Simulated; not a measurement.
# Na2H2SO (built on the sites of a database entry of NaHO): a soft mode frozen in, part 2 of 3

Which phase does Na2H2SO (built on the sites of a database entry of NaHO) fall into along its unstable mode, and how much energy does it gain?

DFT PBEsol, scalar-relativistic, plane waves, PAW.

So far, highest frequency on the path or at a solved wavevector (cm⁻¹): step 2 (phonons on a q mesh) 3631. Also lowest frequency on the path (cm⁻¹): step 2 -417.

The structure was built from a prototype and need not be the compound's stable phase.

## 4. The mode frozen in, largest atomic shift 0.32 Å

The atoms are moved along the unstable eigenvector, the largest shift by 0.32 Å, with the cell fixed.

input.yaml

```yaml
crystal:
  lattice:
    - [0.0, 0.0, 3.772592245]
    - [1.9071828163, -5.9202682505, 0.0]
    - [7.6287312653, 0.0, 0.0]
  atoms:
    - { symbol: Na, position: [0.2501010331, 0.6397404429, 0.3400648893] }
    - { symbol: Na, position: [0.2498989669, 0.6397404429, 0.8400648893] }
    - { symbol: Na, position: [0.7493793369, 0.2634456286, 0.1841385929] }
    - { symbol: Na, position: [0.7506206631, 0.2634456286, 0.6841385929] }
    - { symbol: H, position: [0.2900673345, 0.0986192135, 0.4753451966] }
    - { symbol: H, position: [0.2099326655, 0.0986192135, 0.9753451966] }
    - { symbol: H, position: [0.6651776871, 0.9818408856, 0.0045397786] }
    - { symbol: H, position: [0.8348223129, 0.9818408856, 0.5045397786] }
    - { symbol: S, position: [0.7529285273, 0.7529085359, 0.061772866] }
    - { symbol: S, position: [0.7470714727, 0.7529085359, 0.561772866] }
    - { symbol: O, position: [0.2464355754, 0.2634452933, 0.4341386767] }
    - { symbol: O, position: [0.2535644246, 0.2634452933, 0.9341386767] }
kpoints:
  mp_grid: { grid: [6, 4, 4] }
hamiltonian:
  xc: pbesol
scf:
  occupations: { method: gaussian, width: 0.02 }
output:
  forces: true
  stress: true
  eigenvalues: true
```

On the command line:

```sh
dft run input.yaml --threads 8 --pin off --max-ram 14336MiB --backend cpu --events-out ev --progress --plain --runs-dir out
```

Numbers of over 12 decimals in the logs are rounded to 6 here.

Output:

```text
[...]
Crystal: 12 atoms, lattice volume = 170.386 Å³
Basis set: ecut = 420 eV, 3345 PW (Γ), exchange–correlation on 54×90×108 points (8 copies of the dense FFT grid, shifted against one another)
Bands: 44, of which v1, the nominal top of the filled ones, is band 32 counted from 1 (31 counted from 0)
Symmetry: 2 space group operations
[...]
k-points: 40 of 96 (time reversal used)
[...]
k-point 0: bands = [... 28 lower, 1.1979, 2.1127, 2.2351, 2.2962, 4.5491, 6.5300, 6.9039, 7.2748, ... 4 higher]
  k-point 1: bands = [... 28 lower, 1.1678, 1.6946, 2.2425, 2.2861, 4.8851, 6.2429, 7.1476, 7.4044, ... 4 higher]
  k-point 2: bands = [... 28 lower, 1.1464, 1.1464, 2.2626, 2.2626, 5.5705, 5.5705, 7.5002, 7.5002, ... 4 higher]
  k-point 39: bands = [... 28 lower, 0.9171, 0.9171, 1.3149, 1.3149, 6.7118, 6.7118, 7.6880, 7.6880, ... 4 higher]
[key lines of the parts left out:]
SCF converged after 7 iterations
Free energy (F): -8863.862605 eV
Fermi energy:    3.422660 eV
P = ⅓ Tr σ = -1.1084 GPa (-11.084 kbar)
```

Elapsed: 3.4 s, on 8 threads of Arm Neoverse V1, shared host; peak memory 0.67 GiB; 25 s of CPU time.

Numbers from this step:

* pressure: -1.108 GPa
* gap on the k-mesh: 2.253 eV
* energy from the undistorted cell: -3.189 meV/atom

The energy, extrapolated to zero smearing, is -3.19 meV/atom against the undistorted cell.

The run ends at a pressure of -1.11 GPa, with forces up to 0.81 eV/Å.

## 5. Energy along the mode, all amplitudes (two of the runs are shown above)

An imaginary frequency means negative curvature, so the energy should fall and then rise again as anharmonic terms take over.

Numbers from this step:

```
depth at the lowest point sampled  : 3.189 meV/atom
largest atomic shift at that point : 0.32 Å
```

Energy from the parent against largest atomic shift:

```csv
largest atomic shift (Å),energy from the parent (meV/atom)
0.000,0
0.040,-0.109
0.080,-0.423
0.140,-1.20
0.220,-2.42
0.320,-3.19
0.450,-0.098
0.600,13.8
```

Displacement at unit largest shift by atom:

```csv
atom,x (Å),y (Å),z (Å),size
Na1,0.00,0.00,0.00,0.00
Na2,0.00,0.00,0.00,0.00
Na3,0.00,0.00,-0.01,0.01
Na4,0.00,0.00,0.01,0.01
H5,0.00,0.00,0.47,0.47
H6,0.00,0.00,-0.47,0.47
H7,0.00,0.00,-1.00,1.00
H8,0.00,0.00,1.00,1.00
S9,0.00,0.00,0.04,0.04
S10,0.00,0.00,-0.04,0.04
O11,0.00,0.00,-0.04,0.04
O12,0.00,0.00,0.04,0.04
```

The lowest of the steps tried is at 0.32 Å, 3.19 meV/atom below the parent; the bottom of the well need not coincide with a step.

## 6. Relaxation from the frozen mode

Starting from the lowest point found, all atoms and the cell are let go, so that strain and other modes of the same symmetry can join in.

input.yaml, as its differences from that of step 4:

```diff
@@ -23,3 +23,3 @@
 scf:
-  occupations: { method: gaussian, width: 0.02 }
+  occupations: { method: fixed }
 output:
@@ -28 +28,6 @@
   eigenvalues: true
+relax:
+  adjacent_minimum: "off"
+  f_tol: 0.002
+  max_steps: 120
+  cell: { stress_tol: 0.03 }
```

Output:

```text
[...]
Crystal: 12 atoms, lattice volume = 170.386 Å³
Basis set: ecut = 420 eV, 3345 PW (Γ), exchange–correlation on 54×90×108 points (8 copies of the dense FFT grid, shifted against one another)
Bands: 44, of which v1, the nominal top of the filled ones, is band 32 counted from 1 (31 counted from 0)
Symmetry: 2 space group operations
[...]
k-points: 40 of 96 (time reversal used)
[...]
SCF iter   1: F=—  HF=-8863.891724 eV  |F-HF|=—  |Δ(HF+E_count)|=         —  Δρ=8.16e-3  dr2=1.02e-1  ethr=1.77e-3  ⟨swp⟩=4.7  Hψ=6045  notcnv=0  defer=371
[...]
SCF iter   7: F=-8863.862605 eV  HF=-8863.862605 eV  |F-HF|=6.50e-8  |Δ(HF+E_count)|=   5.38e-7  Δρ=5.92e-6  dr2=7.18e-8  ethr=1.56e-10  ⟨swp⟩=14.0  Hψ=10701  notcnv=0
SCF 1 converged in 7 iterations: F = -8863.862605 eV  dr2 = 7.18e-8
[...]
relax step   1: F+E_penalty+E_count = -8863.86260504 eV  Δ(F+E_penalty+E_count) = +0.000e0 eV  max|allowed force component| = 8.082e-1 eV/Å  Δτ_max = 0.0000 Å  P = -1.108 GPa  Ω = 170.386 Å³  (7 SCF iters, dr2 threshold 1.00e-7 eV, accepted)
Crystal: 12 atoms, lattice volume = 167.180 Å³
Basis set: ecut = 420 eV, 3249 PW (Γ), exchange–correlation on 54×90×108 points (8 copies of the dense FFT grid, shifted against one another)
[...]
iter 1 solved again at ethr=9.53e-5 eV; its pass at ethr=3.10e-3 eV (dr2=6.10e-2 eV) is discarded
[...]
SCF iter   7: F=-8863.979627 eV  HF=-8863.979627 eV  |F-HF|=2.90e-8  |Δ(HF+E_count)|=   7.55e-7  Δρ=4.94e-6  dr2=4.18e-8  ethr=1.87e-9  ⟨swp⟩=10.8  Hψ=8798  notcnv=0
SCF 2 converged in 7 iterations: F = -8863.979627 eV  dr2 = 4.18e-8
relax step   2: F+E_penalty+E_count = -8863.97962728 eV  Δ(F+E_penalty+E_count) = -1.170e-1 eV  max|allowed force component| = 4.501e-1 eV/Å  Δτ_max = 0.1507 Å  P = -0.535 GPa  Ω = 167.180 Å³  energy of the carried Pulay correction = +4.331e-3 eV  (7 SCF iters, dr2 threshold 1.20e-6 eV, accepted)
Crystal: 12 atoms, lattice volume = 163.715 Å³
Basis set: ecut = 420 eV, 3189 PW (Γ), exchange–correlation on 54×90×108 points (8 copies of the dense FFT grid, shifted against one another)
[...]
SCF iter   6: F=-8864.115729 eV  HF=-8864.115729 eV  |F-HF|=3.29e-9  |Δ(HF+E_count)|=   1.71e-5  Δρ=3.27e-5  dr2=1.08e-6  ethr=1.87e-9  ⟨swp⟩=10.9  Hψ=10768  notcnv=0
SCF 3 converged in 6 iterations: F = -8864.115729 eV  dr2 = 1.08e-6
relax step   3: F+E_penalty+E_count = -8864.11572894 eV  Δ(F+E_penalty+E_count) = -1.361e-1 eV  max|allowed force component| = 6.961e-1 eV/Å  Δτ_max = 0.1951 Å  P = -0.938 GPa  Ω = 163.715 Å³  energy of the carried Pulay correction = +9.104e-3 eV  (6 SCF iters, dr2 threshold 1.20e-6 eV, accepted)
[... from here on, the SCF cycles and remarks between the steps are left out ...]
relax step   4: F+E_penalty+E_count = -8864.14152822 eV  Δ(F+E_penalty+E_count) = -2.580e-2 eV  max|allowed force component| = 1.100e0 eV/Å  Δτ_max = 0.1673 Å  P = -0.711 GPa  Ω = 161.469 Å³  energy of the carried Pulay correction = +1.225e-2 eV  (7 SCF iters, dr2 threshold 1.20e-6 eV, accepted)
relax step   5: F+E_penalty+E_count = -8864.25240320 eV  Δ(F+E_penalty+E_count) = -1.109e-1 eV  max|allowed force component| = 1.720e-1 eV/Å  Δτ_max = 0.1732 Å  P = -0.209 GPa  Ω = 164.686 Å³  energy of the carried Pulay correction = +7.756e-3 eV  (7 SCF iters, dr2 threshold 1.20e-6 eV, accepted)
relax step   6: F+E_penalty+E_count = -8864.29975065 eV  Δ(F+E_penalty+E_count) = -4.735e-2 eV  max|allowed force component| = 1.766e-1 eV/Å  Δτ_max = 0.1409 Å  P = -0.144 GPa  Ω = 164.543 Å³  energy of the carried Pulay correction = +7.955e-3 eV  (7 SCF iters, dr2 threshold 1.20e-6 eV, accepted)
relax step   7: F+E_penalty+E_count = -8864.23657606 eV  Δ(F+E_penalty+E_count) = +6.317e-2 eV  max|allowed force component| = 9.716e-1 eV/Å  Δτ_max = 0.1554 Å  P = -0.275 GPa  Ω = 161.184 Å³  energy of the carried Pulay correction = +1.265e-2 eV  (7 SCF iters, dr2 threshold 1.20e-6 eV, rejected (line search))
relax step   8: F+E_penalty+E_count = -8864.34103260 eV  Δ(F+E_penalty+E_count) = -4.128e-2 eV  max|allowed force component| = 2.974e-1 eV/Å  Δτ_max = 0.0765 Å  P = +0.081 GPa  Ω = 162.266 Å³  energy of the carried Pulay correction = +1.113e-2 eV  (11 SCF iters, accepted)
relax step   9: F+E_penalty+E_count = -8864.40170722 eV  Δ(F+E_penalty+E_count) = -6.067e-2 eV  max|allowed force component| = 4.824e-1 eV/Å  Δτ_max = 0.0721 Å  P = -0.128 GPa  Ω = 160.350 Å³  energy of the carried Pulay correction = +1.384e-2 eV  (6 SCF iters, dr2 threshold 1.20e-6 eV, accepted)
relax step  10: F+E_penalty+E_count = -8864.54112182 eV  Δ(F+E_penalty+E_count) = -1.394e-1 eV  max|allowed force component| = 6.203e-1 eV/Å  Δτ_max = 0.1074 Å  P = +0.996 GPa  Ω = 157.071 Å³  energy of the carried Pulay correction = +1.854e-2 eV  (6 SCF iters, dr2 threshold 1.20e-6 eV, accepted)
relax step  11: F+E_penalty+E_count = -8864.41741004 eV  Δ(F+E_penalty+E_count) = +1.237e-1 eV  max|allowed force component| = 2.950e0 eV/Å  Δτ_max = 0.1805 Å  P = +4.417 GPa  Ω = 152.853 Å³  energy of the carried Pulay correction = +2.473e-2 eV  (7 SCF iters, dr2 threshold 1.20e-6 eV, rejected (line search))
relax step  12: F+E_penalty+E_count = -8864.73265114 eV  Δ(F+E_penalty+E_count) = -1.915e-1 eV  max|allowed force component| = 5.869e-1 eV/Å  Δτ_max = 0.0979 Å  P = +0.673 GPa  Ω = 157.771 Å³  energy of the carried Pulay correction = +1.753e-2 eV  (11 SCF iters, accepted)
relax step  13: F+E_penalty+E_count = -8864.88056535 eV  Δ(F+E_penalty+E_count) = -1.479e-1 eV  max|allowed force component| = 2.813e-1 eV/Å  Δτ_max = 0.0973 Å  P = +1.054 GPa  Ω = 159.017 Å³  energy of the carried Pulay correction = +1.574e-2 eV  (6 SCF iters, dr2 threshold 1.20e-6 eV, accepted)
relax step  14: F+E_penalty+E_count = -8865.00017830 eV  Δ(F+E_penalty+E_count) = -1.196e-1 eV  max|allowed force component| = 1.965e-1 eV/Å  Δτ_max = 0.1315 Å  P = +0.132 GPa  Ω = 163.432 Å³  energy of the carried Pulay correction = +9.499e-3 eV  (7 SCF iters, dr2 threshold 1.20e-6 eV, accepted)
relax step  15: F+E_penalty+E_count = -8865.02368367 eV  Δ(F+E_penalty+E_count) = -2.351e-2 eV  max|allowed force component| = 2.099e-1 eV/Å  Δτ_max = 0.0745 Å  P = +0.086 GPa  Ω = 165.022 Å³  energy of the carried Pulay correction = +7.292e-3 eV  (6 SCF iters, dr2 threshold 1.20e-6 eV, accepted)
relax step  16: F+E_penalty+E_count = -8865.04680676 eV  Δ(F+E_penalty+E_count) = -2.312e-2 eV  max|allowed force component| = 1.206e-1 eV/Å  Δτ_max = 0.1599 Å  P = +0.059 GPa  Ω = 164.091 Å³  energy of the carried Pulay correction = +8.581e-3 eV  (7 SCF iters, dr2 threshold 1.20e-6 eV, accepted)
relax step  17: F+E_penalty+E_count = -8865.05800947 eV  Δ(F+E_penalty+E_count) = -1.120e-2 eV  max|allowed force component| = 6.178e-2 eV/Å  Δτ_max = 0.0393 Å  P = +0.004 GPa  Ω = 164.168 Å³  energy of the carried Pulay correction = +8.474e-3 eV  (6 SCF iters, dr2 threshold 9.10e-7 eV, accepted)
relax step  18: F+E_penalty+E_count = -8865.06012899 eV  Δ(F+E_penalty+E_count) = -2.120e-3 eV  max|allowed force component| = 1.057e-2 eV/Å  Δτ_max = 0.0328 Å  P = -0.031 GPa  Ω = 164.418 Å³  energy of the carried Pulay correction = +8.127e-3 eV  (7 SCF iters, dr2 threshold 2.39e-7 eV, accepted)
relax step  19: F+E_penalty+E_count = -8865.06062103 eV  Δ(F+E_penalty+E_count) = -4.920e-4 eV  max|allowed force component| = 6.801e-3 eV/Å  Δτ_max = 0.0096 Å  P = +0.038 GPa  Ω = 164.164 Å³  energy of the carried Pulay correction = +8.480e-3 eV  (6 SCF iters, dr2 threshold 2.62e-8 eV, accepted)
relax step  20: F+E_penalty+E_count = -8865.06050918 eV  Δ(F+E_penalty+E_count) = +1.118e-4 eV  max|allowed force component| = 5.887e-3 eV/Å  Δτ_max = 0.0037 Å  P = -0.005 GPa  Ω = 164.297 Å³  energy of the carried Pulay correction = +8.296e-3 eV  (6 SCF iters, dr2 threshold 2.49e-8 eV, accepted)
relax step  21: F+E_penalty+E_count = -8865.06055099 eV  Δ(F+E_penalty+E_count) = -4.181e-5 eV  max|allowed force component| = 7.289e-4 eV/Å  Δτ_max = 0.0023 Å  P = +0.002 GPa  Ω = 164.283 Å³  energy of the carried Pulay correction = +8.314e-3 eV  (6 SCF iters, dr2 threshold 2.17e-9 eV, accepted)
relax step  22: F+E_penalty+E_count = -8865.11276722 eV  Δ(F+E_penalty+E_count) = -5.222e-2 eV  max|allowed force component| = 5.240e-3 eV/Å  Δτ_max = 0.0000 Å  P = +0.394 GPa  Ω = 164.283 Å³  stress off target by 7.38e-1 GPa  SCF on the basis re-selected at this cell (its energy is not comparable with the rows above)  (8 SCF iters)
relax step  23: F+E_penalty+E_count = -8865.11959620 eV  Δ(F+E_penalty+E_count) = -6.829e-3 eV  max|allowed force component| = 8.678e-2 eV/Å  Δτ_max = 0.0232 Å  P = +0.079 GPa  Ω = 166.196 Å³  energy of the carried Pulay correction = -2.588e-3 eV  (6 SCF iters, dr2 threshold 1.20e-6 eV, accepted)
relax step  24: F+E_penalty+E_count = -8865.12092093 eV  Δ(F+E_penalty+E_count) = -1.325e-3 eV  max|allowed force component| = 2.417e-2 eV/Å  Δτ_max = 0.0226 Å  P = +0.026 GPa  Ω = 167.772 Å³  energy of the carried Pulay correction = -4.532e-3 eV  (6 SCF iters, dr2 threshold 4.71e-7 eV, accepted)
relax step  25: F+E_penalty+E_count = -8865.12130927 eV  Δ(F+E_penalty+E_count) = -3.883e-4 eV  max|allowed force component| = 4.681e-3 eV/Å  Δτ_max = 0.0069 Å  P = -0.008 GPa  Ω = 167.667 Å³  energy of the carried Pulay correction = -4.414e-3 eV  (6 SCF iters, dr2 threshold 3.65e-8 eV, accepted)
relax step  26: F+E_penalty+E_count = -8865.12141496 eV  Δ(F+E_penalty+E_count) = -1.057e-4 eV  max|allowed force component| = 1.466e-3 eV/Å  Δτ_max = 0.0025 Å  P = -0.002 GPa  Ω = 167.608 Å³  energy of the carried Pulay correction = -4.329e-3 eV  (6 SCF iters, dr2 threshold 1.37e-9 eV, accepted)
relax step  27: F+E_penalty+E_count = -8865.12748264 eV  Δ(F+E_penalty+E_count) = -6.068e-3 eV  max|allowed force component| = 1.536e-3 eV/Å  Δτ_max = 0.0000 Å  P = +0.047 GPa  Ω = 167.608 Å³  stress off target by 9.37e-2 GPa  SCF on the basis re-selected at this cell (its energy is not comparable with the rows above)  (8 SCF iters)
relax step  28: F+E_penalty+E_count = -8865.12715034 eV  Δ(F+E_penalty+E_count) = +3.323e-4 eV  max|allowed force component| = 1.216e-3 eV/Å  Δτ_max = 0.0042 Å  P = +0.011 GPa  Ω = 168.031 Å³  energy of the carried Pulay correction = -5.642e-4 eV  (6 SCF iters, dr2 threshold 2.20e-8 eV, accepted)
relax step  29: F+E_penalty+E_count = -8865.12705531 eV  Δ(F+E_penalty+E_count) = +9.503e-5 eV  max|allowed force component| = 2.658e-3 eV/Å  Δτ_max = 0.0009 Å  P = +0.002 GPa  Ω = 168.116 Å³  energy of the carried Pulay correction = -6.732e-4 eV  (7 SCF iters, accepted)
relax step  30: F+E_penalty+E_count = -8865.12706644 eV  Δ(F+E_penalty+E_count) = -1.112e-5 eV  max|allowed force component| = 3.423e-4 eV/Å  Δτ_max = 0.0004 Å  P = -0.000 GPa  Ω = 168.113 Å³  energy of the carried Pulay correction = -6.642e-4 eV  (6 SCF iters, dr2 threshold 4.41e-10 eV, accepted)
[...]
SCF iter   6: F=-8865.127628 eV  HF=-8865.127628 eV  |F-HF|=2.00e-11  |Δ(HF+E_count)|=  7.28e-11  Δρ=9.81e-8  dr2=6.41e-12  ethr=1.00e-12  ⟨swp⟩=4.4  Hψ=5061  notcnv=0
SCF 31 converged in 6 iterations: F = -8865.127628 eV  dr2 = 6.41e-12
relax step  31: F+E_penalty+E_count = -8865.12762824 eV  Δ(F+E_penalty+E_count) = -5.618e-4 eV  max|allowed force component| = 3.808e-4 eV/Å  Δτ_max = 0.0000 Å  P = +0.002 GPa  Ω = 168.113 Å³  stress off target by 9.81e-3 GPa  SCF on the basis re-selected at this cell (its energy is not comparable with the rows above)  (6 SCF iters)
[...]
SCF converged after 6 iterations
Free energy (F): -8865.127628 eV
[...]
Internal energy: -8865.127628 eV  (E = F + TS)
E sigma→0 (E₀):  -8865.127628 eV
Fermi energy:    2.723020 eV
[...]
--- Forces (eV/Å), atoms counted from 1 ---
  atom   1  Na    -0.00008581     0.00018265     0.00002495
  atom   2  Na    -0.00008581     0.00018265    -0.00002495
  atom   3  Na     0.00011969    -0.00000632     0.00001397
  atom   4  Na     0.00011969    -0.00000632    -0.00001397
  atom   5  H     -0.00025026     0.00015627     0.00023263
  atom   6  H     -0.00025026     0.00015627    -0.00023263
  atom   7  H     -0.00025405     0.00010159     0.00019759
  atom   8  H     -0.00025405     0.00010159    -0.00019759
  atom   9  S      0.00008956    -0.00019432     0.00000385
  atom  10  S      0.00008956    -0.00019432    -0.00000385
  atom  11  O      0.00038083    -0.00024151    -0.00003489
  atom  12  O      0.00038083    -0.00024151     0.00003489
  max |Σ_I F_I| component: 3.30e-6 eV/Å
--- Stress (GPa, compression-positive) ---
        0.003019      -0.000378      -0.000000
       -0.000378      -0.007330      -0.000000
       -0.000000      -0.000000       0.009815
  P = ⅓ Tr σ = 0.0018 GPa (0.018 kbar)
--- Band table (eV; the first three rows and the last of 40) ---
  k-point 0: bands = [... 28 lower, 1.7194, 2.3372, 2.3554, 2.6186, 5.1161, 7.2393, 8.1479, 8.9551, ... 8 higher]
  k-point 1: bands = [... 28 lower, 1.6839, 2.2824, 2.3396, 2.3526, 5.4940, 6.9720, 8.2773, 8.9185, ... 8 higher]
  k-point 2: bands = [... 28 lower, 1.8241, 1.8241, 2.3459, 2.3459, 6.2605, 6.2605, 8.6135, 8.6135, ... 8 higher]
  k-point 39: bands = [... 28 lower, 1.5947, 1.5947, 1.9408, 1.9408, 7.3570, 7.3570, 8.7516, 8.7516, ... 8 higher]
--- Relaxed structure (28 steps of the walk, 26 accepted, 3 SCFs on fresh bases) ---
  F+E_penalty+E_count = -8865.12762824 eV   max|allowed force component| = 3.808e-4 eV/Å   (the final SCF, on the basis selected at the relaxed cell)
  cell:  # Å, volume = 168.1128 Å³
    - [-8.91713318890755e-17, -2.0589016426994266e-17, 4.280827]
    - [1.765268, -4.694024, -1.2769344921259007e-17]
    - [8.225162, 0.375006, -1.8031742721525768e-16]
  atoms:
    - { symbol: Na, position: [0.249991, 0.675389, 0.348060] }
    - { symbol: Na, position: [0.250009, 0.675389, 0.848060] }
    - { symbol: Na, position: [0.749984, 0.222881, 0.221590] }
    - { symbol: Na, position: [0.750016, 0.222881, 0.721590] }
    - { symbol: H, position: [0.430127, 0.064297, 0.470716] }
    - { symbol: H, position: [0.069873, 0.064297, 0.970716] }
    - { symbol: H, position: [0.430132, 1.064293, -0.029288] }
    - { symbol: H, position: [1.069868, 1.064293, 0.470712] }
    - { symbol: S, position: [0.750000, 0.787481, 0.086676] }
    - { symbol: S, position: [0.750000, 0.787481, 0.586676] }
    - { symbol: O, position: [0.249998, 0.185658, 0.402245] }
    - { symbol: O, position: [0.250002, 0.185658, 0.902245] }
```

Run time: 2.2 min. Hardware: 8 threads; peak memory 0.75 GiB.

Step by step (22 of 31):

```csv
step,energy less that of the first step (eV),largest force component (eV/Å),pressure (GPa),volume (Å³)
1,0.0000,0.8082,-1.11,170.39
2,-0.1170,0.4501,-0.53,167.18
4,-0.2789,1.1002,-0.71,161.47
5,-0.3898,0.1720,-0.21,164.69
7,-0.3740,0.9716,-0.27,161.18
8,-0.4784,0.2974,0.08,162.27
10,-0.6785,0.6203,1.00,157.07
11,-0.5548,2.9495,4.42,152.85
12,-0.8700,0.5869,0.67,157.77
14,-1.1376,0.1965,0.13,163.43
15,-1.1611,0.2099,0.09,165.02
17,-1.1954,0.0618,0.00,164.17
18,-1.1975,0.0106,-0.03,164.42
20,-1.1979,0.0059,-0.01,164.30
21,-1.1979,0.0007,0.00,164.28
22*,-1.2502,0.0052,0.39,164.28
24,-1.2583,0.0242,0.03,167.77
25,-1.2587,0.0047,-0.01,167.67
27*,-1.2649,0.0015,0.05,167.61
28,-1.2645,0.0012,0.01,168.03
30,-1.2645,0.0003,0.00,168.11
31*,-1.2650,0.0004,0.00,168.11
```

Relaxation steps marked * repeat the geometry before them on a plane-wave basis chosen anew for their cell, so energy and pressure can jump there. Other such steps can lie between the rows shown. Relaxation steps 7, 11 were tried and not accepted.

The run keeps the 2 symmetry operations that it works with, so distortions that break them were not tested.

```csv
cell as run,before,after,change
a (Å),3.773,4.281,+13.5 %
b (Å),6.220,5.015,-19.4 %
c (Å),7.629,8.234,+7.9 %
α (°),72.14,72.00,-0.2 %
volume (Å³/atom),14.20,14.01,-1.3 %
```

The atoms that moved most (Å, as changes of fractional coordinates times the final cell):

```csv
atom,dx,dy,dz,length
H7,-0.133,-0.400,-1.006,1.091
H8,-0.133,-0.400,1.006,1.091
H5,-0.099,0.159,0.600,0.628
H6,-0.099,0.159,-0.600,0.628
O12,-0.400,0.353,-0.015,0.534
O11,-0.400,0.353,0.015,0.534
Na4,0.236,0.204,-0.003,0.313
Na3,0.236,0.204,0.003,0.313
```

The relaxed structure:

```xyz
12
Lattice="0.0000 0.0000 4.2808 1.7653 -4.6940 0.0000 8.2252 0.3750 0.0000" Properties=species:S:1:pos:R:3 pbc="T T T"
Na    4.0551   -3.0398    1.0702
Na    8.1677   -2.8523    1.0702
Na    2.2161   -0.9631    3.2106
Na    6.3286   -0.7756    3.2107
H     3.9852   -0.1253    1.8413
H     8.0978    0.0622    0.2991
H     1.6379   -5.0068    1.8413
H     5.7504   -4.8193    4.5799
S     2.1030   -3.6640    3.2106
S     6.2156   -3.4764    3.2106
O     3.6363   -0.7206    1.0702
O     7.7489   -0.5331    1.0702
```

Numbers from this step:

```yaml
pressure: 0.001834 GPa
gap_on_the_k_mesh: 2.393 eV
volume_per_atom: 14.01 Å³
```

The distorted start has space group Pc; the relaxation ends in Pm.

[end of part 2 of 3]

[Logs are printed without paths, hosts, clocks, repeated set-up lines and the standing remarks that a program may print on its own settings, such as how far it seeks lower states.]

[Hosts, paths, dates, database ids (printed as entryN), source tags and the programs' standing remarks are cut or masked in the printed files.]
